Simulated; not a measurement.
# The stack of Ta2CS2 MXene under 2H-WSSe, shifted by two thirds of the diagonal under a gate, part 3 of 4

How does the stack of Ta2CS2 MXene under 2H-WSSe, shifted by two thirds of the diagonal take up charge from its gate?

Plane-wave DFT, LDA, built-in PAW.

So far. Step 9 (Gated layer, added electrons -10×10¹³ per cm²): Against the uncharged case this takes -6.60 V.

## (10) The series together

This step: plane-wave DFT, LDA, built-in PAW; charging by gates.

The potential behind each gate is read from every run and counted from the uncharged case.

Voltage on the gate against the layer's Fermi level, from the uncharged case. Table of gate voltage by added electrons:

```tsv
added electrons (10¹³ per cm²)	gate voltage (V)
-10.00	-6.60
-3.00	-2.03
-1.00	-0.693
0.00	0
1.00	0.717
3.00	2.20
10.00	7.37
```

Charge step over voltage step between neighbouring densities. Total capacitance against added electrons:

```tsv
added electrons (10¹³ per cm²)	total capacitance (µF/cm²)
-6.50	2.45
-2.00	2.40
-0.50	2.31
0.50	2.23
2.00	2.16
6.50	2.17
```

Work function of the face away from the gate. The work function of the far face stays at 5.59 eV for added electrons from -10 to 10 × 1e13 /cm².

By hand: 10¹³ electrons per cm² are 0.001 e/Å², which by Gauss's law end a field of 0.181 V/Å. At 10×10¹³ holes per cm² the field towards a gate is 1.810 V/Å, which over the 4.5 Å from the outer atoms would drop 8.14 V; the run needs 6.60 V.

## (11) Relaxing the charged layer, added electrons -10×10¹³ per cm²

This step: plane-wave DFT, LDA, built-in PAW.

The charged layer is pulled towards the gate and its bonds change, so the atoms are relaxed with one height held.

Input file input.yaml:

```yaml
crystal:
  lattice:
    - [3.2134752837, 0.0, 0.0]
    - [-1.6067376419, 2.7829512301, 0.0]
    - [0.0, 0.0, 54.4826074293]
  atoms:
    - { symbol: S, position: [0.3333333333, 0.6666666667, 0.3927859001] }
    - { symbol: Ta, position: [0.6666666667, 0.3333333333, 0.4225265367] }
    - { symbol: C, position: [0.0, 0.0, 0.4440421312] }
    - { symbol: Ta, position: [0.3333333333, 0.6666666667, 0.4656466075] }
    - { symbol: S, position: [0.6666666667, 0.3333333333, 0.4953775966] }
    - { symbol: Se, position: [0.0, 0.0, 0.5483858248] }
    - { symbol: W, position: [0.6666666667, 0.3333333333, 0.5793886722] }
    - { symbol: S, position: [0.0, 0.0, 0.6072140999] }
  periodic: [true, true, false]
  symmetry: { detect: true }
total_charge: 0.089429
kpoints:
  mp_grid: { grid: [18, 18, 1] }
hamiltonian:
  xc: lda
scf:
  occupations: { method: fermi_dirac, width: 0.05 }
  convergence: { dr2_threshold: 1.0e-09 }
relax:
  f_tol: 0.003
  max_steps: 50
  constraints: [{ site: 4, fix: z }]
external_charges:
  - { charge: 0, barrier: 10, axis: 3, height: 36.083, sigma: 0.25 }
  - { charge: -0.089429, axis: 3, height: 37.583, sigma: 0.42 }
output:
  write_potential: true
  write_density: true
  volumetric_format: npy
```

The run is started by

```
> dft run input.yaml --threads 4 --pin off --max-ram 12288MiB --backend cpu --events-out ev --progress --plain --runs-dir out
```

Numbers of over 12 decimals in the logs are rounded to 6 here.

Log:

```text
[...]
Crystal: 8 atoms, lattice volume = 487.235 Å³
Basis set: ecut = 420 eV, 9663 PW (Γ)
Bands: 47, of which v1, the nominal top of the filled ones, is band 39 counted from 1 (38 counted from 0)
Symmetry: 6 space group operations
[...]
k-points: 37 of 324 (time reversal used)
[...]
SCF iter   1: F=—  HF=-37739.503498 eV  |F-HF|=—  |Δ(HF+E_count)|=         —  Δρ=3.90e-2  dr2=1.71e1  ethr=3.10e-3  ⟨swp⟩=15.5  Hψ=13765  notcnv=0  defer=6
[...]
SCF iter  13: F=-37736.380391 eV  HF=-37736.380391 eV  |F-HF|=9.60e-10  |Δ(HF+E_count)|=  2.11e-10  Δρ=1.15e-7  dr2=1.57e-10  ethr=1.28e-12  ⟨swp⟩=15.6  Hψ=16861  notcnv=0
SCF 1 converged in 13 iterations: F = -37736.380391 eV  dr2 = 1.57e-10
[...]
relax step   1: F+E_penalty+E_count = -37736.38039088 eV  Δ(F+E_penalty+E_count) = +0.000e0 eV  max|allowed force component| = 1.190e-1 eV/Å  Δτ_max = 0.0000 Å  (13 SCF iters, accepted)
[...]
SCF iter  11: F=-37736.386364 eV  HF=-37736.386364 eV  |F-HF|=0.00e0  |Δ(HF+E_count)|=   1.57e-9  Δρ=1.20e-7  dr2=2.74e-10  ethr=1.28e-12  ⟨swp⟩=16.1  Hψ=17548  notcnv=0
SCF 2 converged in 11 iterations: F = -37736.386364 eV  dr2 = 2.74e-10
relax step   2: F+E_penalty+E_count = -37736.38636444 eV  Δ(F+E_penalty+E_count) = -5.974e-3 eV  max|allowed force component| = 5.281e-2 eV/Å  Δτ_max = 0.1927 Å  (11 SCF iters, accepted)
SCF iter   1: F=—  HF=-37736.386840 eV  |F-HF|=—  |Δ(HF+E_count)|=         —  Δρ=2.68e-4  dr2=1.40e-3  ethr=6.89e-6  ⟨swp⟩=3.1  Hψ=3868  notcnv=0  defer=83
[...]
SCF iter   8: F=-37736.386412 eV  HF=-37736.386412 eV  |F-HF|=8.66e-10  |Δ(HF+E_count)|=   2.25e-9  Δρ=2.82e-7  dr2=7.57e-10  ethr=1.28e-12  ⟨swp⟩=15.8  Hψ=17841  notcnv=0
SCF 3 converged in 8 iterations: F = -37736.386412 eV  dr2 = 7.57e-10
relax step   3: F+E_penalty+E_count = -37736.38641217 eV  Δ(F+E_penalty+E_count) = -4.774e-5 eV  max|allowed force component| = 4.454e-2 eV/Å  Δτ_max = 0.0091 Å  (8 SCF iters, accepted)
SCF iter   1: F=—  HF=-37736.386893 eV  |F-HF|=—  |Δ(HF+E_count)|=         —  Δρ=2.02e-4  dr2=2.42e-4  ethr=9.80e-6  ⟨swp⟩=3.0  Hψ=3726  notcnv=0  defer=82
[...]
SCF iter   8: F=-37736.386506 eV  HF=-37736.386506 eV  |F-HF|=6.48e-10  |Δ(HF+E_count)|=  6.04e-10  Δρ=1.21e-7  dr2=1.92e-10  ethr=1.28e-12  ⟨swp⟩=13.1  Hψ=18240  notcnv=0
SCF 4 converged in 8 iterations: F = -37736.386506 eV  dr2 = 1.92e-10
relax step   4: F+E_penalty+E_count = -37736.38650611 eV  Δ(F+E_penalty+E_count) = -9.394e-5 eV  max|allowed force component| = 2.442e-3 eV/Å  Δτ_max = 0.0060 Å  (8 SCF iters, accepted)
[...]
the band table was solved once a step of the walk had ended and its energy, with any forces and stress, was formed, with the checks that follow a solve (12774 applications of the Hamiltonian). They found nothing against the state; the energy, forces and stress were not computed again (output.eigenvalues in the input reference)
[...]
SCF converged after 8 iterations
Free energy (F): -37736.386506 eV
[...]
Internal energy: -37736.374282 eV  (E = F + TS)
E sigma→0 (E₀):  -37736.380394 eV
Entropy (-TS):   -0.012224 eV (-1.528 meV/atom)
Fermi energy:    -8.825879 eV
[...]
--- Forces (eV/Å), atoms and charges each counted from 1 ---
  atom   1  S     -0.00000000    -0.00000000     0.00053200
  atom   2  Ta    -0.00000000    -0.00000000    -0.00183532
  atom   3  C      0.00000000     0.00000000     0.00244173
  atom   4  Ta     0.00000000     0.00000000    -0.00079844
  atom   5  S      0.00000000     0.00000000     0.06397995
  atom   6  Se     0.00000000     0.00000000     0.00060173
  atom   7  W      0.00000000     0.00000000    -0.00108236
  atom   8  S      0.00000000     0.00000000    -0.00038528
  external charge   1     0.00000000     0.00000000     0.01808229
  external charge   2     0.00000000     0.00000000    -0.08091355
  max |Σ_I F_I| component, the external charges' with the atoms': 6.23e-4 eV/Å
--- Band table (eV; the first three rows and the last of 37) ---
  k-point 0: bands = [... 35 lower, -9.5370, -9.5370, -8.9901, -8.9141, -8.9141, -8.6047, -6.9362, -6.9362, ... 4 higher]
  k-point 1: bands = [... 35 lower, -9.8793, -9.8023, -9.1882, -8.7466, -8.6928, -8.4784, -6.9530, -6.8576, ... 4 higher]
  k-point 2: bands = [... 35 lower, -10.1742, -9.9137, -9.4521, -8.8304, -8.4312, -8.1902, -6.9587, -6.5843, ... 4 higher]
  k-point 36: bands = [... 35 lower, -11.8914, -11.0314, -8.8585, -7.8987, -7.8923, -7.8622, -7.1221, -5.7074, ... 4 higher]
--- Relaxed structure (4 steps of the walk, 4 accepted, 0 SCFs on fresh bases) ---
  F+E_penalty+E_count = -37736.38650611 eV   max|allowed force component| = 2.442e-3 eV/Å
  cell:  # Å, volume = 487.2350 Å³
    - [3.213475, 2.8867581098828983e-11, 0.0]
    - [-1.606738, 2.782951, 0.0]
    - [0.0, 0.0, 54.4826074293]
  atoms:
    - { symbol: S, position: [0.333333, 0.666667, 0.392736] }
    - { symbol: Ta, position: [0.666667, 0.333333, 0.422510] }
[...]
- { symbol: Ta, position: [0.333333, 0.666667, 0.465625] }
    - { symbol: S, position: [0.666667, 0.333333, 0.495378] }
[...]
- { symbol: W, position: [0.666667, 0.333333, 0.582759] }
[...]
```

The job ended after 2.2 min (4 threads of Arm Neoverse V1, shared host; peak memory 1.2 GiB; 8.6 min of CPU time).

The steps of the relaxation:

```tsv
step	energy less that of the first step (eV)	largest force component (eV/Å)
1	0.0000	0.1190
2	-0.0060	0.0528
3	-0.0060	0.0445
4	-0.0061	0.0024
```

Forces are held to the 6 operations that the run works with; a distortion that breaks them can't arise in this run.

The atoms that moved most (Å):

```tsv
atom	dx	dy	dz	length
W7	0.000	0.000	0.184	0.184
Se6	0.000	0.000	0.180	0.180
S8	0.000	0.000	0.178	0.178
```

Final coordinates:

```xyz
8
Lattice="3.2135 0.0000 0.0000 -1.6067 2.7830 0.0000 0.0000 0.0000 54.4826" Properties=species:S:1:pos:R:3
S     0.0000    1.8553   21.3973
Ta    1.6067    0.9277   23.0195
C     0.0000    0.0000   24.1922
Ta    0.0000    1.8553   25.3685
S     1.6067    0.9277   26.9895
Se    0.0000    0.0000   30.0576
W     1.6067    0.9277   31.7503
S     0.0000    0.0000   33.2601
```

Numbers from this step:

```yaml
energy_at_zero_smearing: -37736.3804 eV
potential_beyond_the_upper_barrier_and_gate_less_the_barrier_from_the_fermi_level: 12.04 eV
```

The relaxation took 4 steps and lowered the energy by 0.0061 eV; the largest force on the free atoms ends at 0.0024 eV/Å.

## (12) Relaxing the charged layer, added electrons 10×10¹³ per cm²

Edit input.yaml of step 11 so:

```diff
@@ -16,3 +16,3 @@
   symmetry: { detect: true }
-total_charge: 0.089429
+total_charge: -0.089429
 kpoints:
@@ -30,3 +30,3 @@
   - { charge: 0, barrier: 10, axis: 3, height: 36.083, sigma: 0.25 }
-  - { charge: -0.089429, axis: 3, height: 37.583, sigma: 0.42 }
+  - { charge: 0.089429, axis: 3, height: 37.583, sigma: 0.42 }
 output:
```

Log:

```text
[...]
Crystal: 8 atoms, lattice volume = 487.235 Å³
Basis set: ecut = 420 eV, 9663 PW (Γ)
Bands: 48, of which v1, the nominal top of the filled ones, is band 39 counted from 1 (38 counted from 0)
Symmetry: 6 space group operations
[...]
k-points: 37 of 324 (time reversal used)
[...]
SCF iter   1: F=—  HF=-37740.564770 eV  |F-HF|=—  |Δ(HF+E_count)|=         —  Δρ=3.89e-2  dr2=1.68e1  ethr=3.10e-3  ⟨swp⟩=14.8  Hψ=12691  notcnv=0  defer=3
[...]
SCF iter  15: F=-37737.383970 eV  HF=-37737.383970 eV  |F-HF|=7.28e-12  |Δ(HF+E_count)|=  6.11e-10  Δρ=2.19e-7  dr2=3.99e-10  ethr=1.28e-12  ⟨swp⟩=13.9  Hψ=18500  notcnv=0
SCF 1 converged in 15 iterations: F = -37737.383970 eV  dr2 = 3.99e-10
[...]
relax step   1: F+E_penalty+E_count = -37737.38396988 eV  Δ(F+E_penalty+E_count) = +0.000e0 eV  max|allowed force component| = 1.969e-1 eV/Å  Δτ_max = 0.0000 Å  (15 SCF iters, accepted)
[...]
SCF iter  10: F=-37737.384320 eV  HF=-37737.384320 eV  |F-HF|=1.46e-11  |Δ(HF+E_count)|=  5.31e-10  Δρ=4.09e-7  dr2=3.72e-10  ethr=1.28e-12  ⟨swp⟩=13.2  Hψ=18396  notcnv=0
SCF 2 converged in 10 iterations: F = -37737.384320 eV  dr2 = 3.72e-10
relax step   2: F+E_penalty+E_count = -37737.38432016 eV  Δ(F+E_penalty+E_count) = -3.503e-4 eV  max|allowed force component| = 1.349e-1 eV/Å  Δτ_max = 0.0725 Å  (10 SCF iters, accepted)
SCF iter   1: F=—  HF=-37737.386435 eV  |F-HF|=—  |Δ(HF+E_count)|=         —  Δρ=1.09e-3  dr2=5.03e-3  ethr=6.67e-5  ⟨swp⟩=4.7  Hψ=4592  notcnv=0  defer=80
[...]
SCF iter  10: F=-37737.385487 eV  HF=-37737.385487 eV  |F-HF|=1.53e-10  |Δ(HF+E_count)|=  2.55e-10  Δρ=2.57e-7  dr2=4.99e-10  ethr=1.28e-12  ⟨swp⟩=15.0  Hψ=17048  notcnv=0
SCF 3 converged in 10 iterations: F = -37737.385487 eV  dr2 = 4.99e-10
relax step   3: F+E_penalty+E_count = -37737.38548667 eV  Δ(F+E_penalty+E_count) = -1.167e-3 eV  max|allowed force component| = 1.291e-2 eV/Å  Δτ_max = 0.0334 Å  (10 SCF iters, accepted)
[...]
relax step   4: F+E_penalty+E_count = -37737.38549160 eV  Δ(F+E_penalty+E_count) = -4.931e-6 eV  max|allowed force component| = 8.847e-3 eV/Å  Δτ_max = 0.0043 Å  (9 SCF iters, accepted)
[...]
relax step   5: F+E_penalty+E_count = -37737.38549413 eV  Δ(F+E_penalty+E_count) = -2.528e-6 eV  max|allowed force component| = 4.773e-3 eV/Å  Δτ_max = 0.0010 Å  (7 SCF iters, accepted)
SCF iter   1: F=—  HF=-37737.385495 eV  |F-HF|=—  |Δ(HF+E_count)|=         —  Δρ=1.26e-5  dr2=8.36e-7  ethr=4.95e-9  ⟨swp⟩=3.2  Hψ=3973  notcnv=0  defer=78
[...]
SCF iter   6: F=-37737.385495 eV  HF=-37737.385495 eV  |F-HF|=3.57e-10  |Δ(HF+E_count)|=   1.36e-9  Δρ=5.01e-7  dr2=8.75e-10  ethr=1.28e-12  ⟨swp⟩=13.2  Hψ=17823  notcnv=0
SCF 6 converged in 6 iterations: F = -37737.385495 eV  dr2 = 8.75e-10
relax step   6: F+E_penalty+E_count = -37737.38549498 eV  Δ(F+E_penalty+E_count) = -8.468e-7 eV  max|allowed force component| = 7.404e-5 eV/Å  Δτ_max = 0.0003 Å  (6 SCF iters, accepted)
[...]
SCF converged after 6 iterations
Free energy (F): -37737.385495 eV
[...]
Internal energy: -37737.376825 eV  (E = F + TS)
E sigma→0 (E₀):  -37737.381160 eV
Entropy (-TS):   -0.008670 eV (-1.084 meV/atom)
Fermi energy:    -2.007476 eV
[...]
--- Forces (eV/Å), atoms and charges each counted from 1 ---
  atom   1  S      0.00000000    -0.00000000     0.00000219
  atom   2  Ta     0.00000000     0.00000000     0.00000927
  atom   3  C      0.00000000     0.00000000    -0.00005904
  atom   4  Ta     0.00000000     0.00000000     0.00003704
  atom   5  S      0.00000000     0.00000000     0.03540367
  atom   6  Se    -0.00000000     0.00000000     0.00001957
  atom   7  W      0.00000000     0.00000000     0.00007404
  atom   8  S     -0.00000000     0.00000000     0.00004211
  external charge   1     0.00000000     0.00000000     0.04572699
  external charge   2     0.00000000     0.00000000    -0.08089038
  max |Σ_I F_I| component, the external charges' with the atoms': 3.65e-4 eV/Å
--- Band table (eV; the first three rows and the last of 37) ---
  k-point 0: bands = [... 35 lower, -3.2868, -2.8122, -2.8122, -2.2041, -2.2041, -2.1768, -0.3301, -0.3301, ... 5 higher]
  k-point 1: bands = [... 35 lower, -3.3183, -3.1588, -3.0787, -2.4555, -1.9813, -1.8081, -0.4192, -0.2675, ... 5 higher]
  k-point 2: bands = [... 35 lower, -3.7627, -3.4498, -3.3821, -2.7515, -1.7180, -1.4965, -0.6167, -0.4882, ... 5 higher]
  k-point 36: bands = [... 35 lower, -5.6284, -5.5150, -3.3190, -1.5538, -1.2065, -1.1915, -1.1335, -0.2716, ... 5 higher]
--- Relaxed structure (6 steps of the walk, 6 accepted, 0 SCFs on fresh bases) ---
  F+E_penalty+E_count = -37737.38549498 eV   max|allowed force component| = 7.404e-5 eV/Å
  cell:  # Å, volume = 487.2350 Å³
    - [3.213475, 2.8867581098828983e-11, 0.0]
    - [-1.606738, 2.782951, 0.0]
    - [0.0, 0.0, 54.4826074293]
  atoms:
    - { symbol: S, position: [0.333333, 0.666667, 0.392796] }
    - { symbol: Ta, position: [0.666667, 0.333333, 0.422551] }
    - { symbol: C, position: [-2.2475866110031305e-17, -1.857925615448151e-17, 0.444050] }
    - { symbol: Ta, position: [0.333333, 0.666667, 0.465569] }
    - { symbol: S, position: [0.666667, 0.333333, 0.495378] }
[...]
- { symbol: W, position: [0.666667, 0.333333, 0.580055] }
    - { symbol: S, position: [-2.269977837995992e-17, -1.8355343884559867e-17, 0.607841] }
```

Run time: 3.1 min. Hardware: 4 threads; peak memory 1.2 GiB; 12 min of CPU time.

The steps of the relaxation:

```tsv
step	energy less that of the first step (eV)	largest force component (eV/Å)
1	0.0000	0.1969
2	-0.0003	0.1349
3	-0.0015	0.0129
4	-0.0015	0.0088
5	-0.0015	0.0048
6	-0.0015	0.0001
```

Forces are held to the 6 operations that the run works with; a distortion that breaks them can't arise in this run.

The atoms that moved most (Å):

```tsv
atom	dx	dy	dz	length
W7	0.000	0.000	0.036	0.036
S8	0.000	0.000	0.034	0.034
Se6	0.000	0.000	0.026	0.026
```

The relaxed structure:

```xyz
8
Lattice="3.2135 0.0000 0.0000 -1.6067 2.7830 0.0000 0.0000 0.0000 54.4826" Properties=species:S:1:pos:R:3
S     0.0000    1.8553   21.4006
Ta    1.6067    0.9277   23.0217
C     0.0000    0.0000   24.1930
Ta    0.0000    1.8553   25.3654
S     1.6067    0.9277   26.9895
Se    0.0000    0.0000   29.9035
W     1.6067    0.9277   31.6029
S     0.0000    0.0000   33.1167
```

Numbers from this step:

```
energy at zero smearing                                                             : -37737.3812 eV
potential beyond the upper barrier and gate, less the barrier, from the Fermi level : -1.554 eV
```

The relaxation took 6 steps and lowered the energy by 0.0015 eV; the largest force on the free atoms ends at 7.4e-5 eV/Å.

[end of part 3 of 4]

[Logs are printed without paths, hosts, clocks, repeated set-up lines and the standing remarks that a program may print on its own settings, such as how far it seeks lower states.]

[Hosts, paths, dates, database ids (printed as entryN), source tags and the programs' standing remarks are cut or masked in the printed files.]

[Maps of the electrostatic potential energy from the program leave out the sawtooth potential of an applied field or a dipole correction, so their vacuum need not be flat; planar profiles and work functions include it.]
